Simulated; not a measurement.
# Calculated records

## (8,0) carbon nanotube bundle (160 atoms): geometry optimisation

The cell holds 160 atoms: 160 C. Cell: a = 9.581 Å, b = 9.361 Å, c = 21.295 Å, α = 90.2°, β = 90.1°, γ = 118.9°. It derives from C (graphene). graphene sheet (a = 2.46 A) rolled into an (8,0) tube of diameter 6.26 A, 5 periods, hexagonal bundle with 3.3 A between walls; then minimised and run for 3 ps at 600 K (NVT) with a classical potential, last frame taken; then relaxed. The structure's axis is c.

```
method                          : Kohn-Sham DFT, PBE+D4, PAW (set soft_2), plane waves
program                         : unnamed code
settings of one run             : cutoff 420 eV, 2×2×1 k-mesh, Gaussian occupations, smearing width 0.05 eV, threads 4, repeats 1×1×1
cost                            : 3 runs, 18 min in all on 4 threads of Arm Neoverse V2, shared host (the runs of this entry)
notes                           : The program’s warnings: near symmetry operation missed by atoms, slots ram shed and xc potential rough in thin density.
energy change in the relaxation : -81.54 meV/atom
r.m.s. displacement             : 0.128 Å
largest displacement            : 0.325 Å
free energy per atom            : -250.8813 eV/atom
density                         : 1.909 g/cm³
pressure                        : -0.004212 GPa
r.m.s. force component          : 0.00381 eV/Å
wall time of the 3 DFT runs     : 18 min
```

Relaxation lowers the energy by 81.5 meV/atom and moves atoms by 0.13 Å r.m.s.; the r.m.s. force component goes from 1.5 to 0.0038 eV/Å. Displacements are taken in the final cell, so they leave out its strain. By the final cutoffs no bond was broken or made. The cell shrank by 1.0 % in volume.

**Structural relaxation of generalised stacking fault on (110) of a LiCl-LiBr solid solution (56 atoms)**

The cell holds 56 atoms: 28 Li, 10 Br and 18 Cl. Its edges and angles: a = 7.448 Å, b = 5.266 Å, c = 26.384 Å, α = 90.0°, β = 84.6°, γ = 90.0°. It derives from LiCl and LiBr. rock-salt LiCl (a = 5.2663 A), cell with z along [110], 2 x 1 x 7 periods; the third cell vector is tilted by 0.667 of 1/2[1-10] and lengthened by 0.2 A, so the cell holds one fault; displaced by a Gaussian of 0.01 A; 10 of 28 Cl sites given to Br at random (lattice constant by Vegard's rule between LiCl and LiBr); then relaxed. The structure's axis is c.

```
method                                           : Kohn-Sham DFT, PBE, PAW (set soft_2), plane waves
program                                          : unnamed code
settings of one run                              : cutoff 420 eV, 2×3×1 k-mesh, Fermi-Dirac occupations, smearing width 0.025 eV, threads 4, repeats 1×1×1
cost                                             : 3 runs, 4.5 min in all on 4 threads of Arm Neoverse V2, shared host (the runs of this entry)
notes                                            : The host structure and its lattice constant were typed by rule, without a check against the phase diagram.
energy change in the relaxation                  : -24.23 meV/atom
r.m.s. displacement                              : 0.364 Å
largest displacement                             : 0.618 Å
free energy per atom                             : -948.0349 eV/atom
density                                          : 2.63 g/cm³
pressure                                         : 0.3047 GPa
r.m.s. force component                           : 0.00499 eV/Å
spacing of highest filled and lowest empty level : 5.151 eV
wall time of the 3 DFT runs                      : 4.5 min
```

Relaxation lowers the energy by 24.2 meV/atom and moves atoms by 0.36 Å r.m.s.; the r.m.s. force component goes from 0.34 to 0.0050 eV/Å, the pressure goes from 1.1 to 0.30 GPa, and the gap from 5.40 to 5.15 eV. By the final cutoffs 1 of 164 bonded pairs parted and 3 joined. Layers on the two sides of the fault moved in opposite directions along the plane, so much of the imposed slip has spread into a shear of the crystal. From the first step to the last the energy fell by 1.357 eV, and the largest move was 0.62 Å (Li41).

[Logs are printed without paths, hosts, clocks, repeated set-up lines and the standing remarks that a program may print on its own settings, such as how far it seeks lower states.]

[Hosts, paths, dates, database ids (printed as entryN), source tags and the programs' standing remarks are cut or masked in the printed files.]
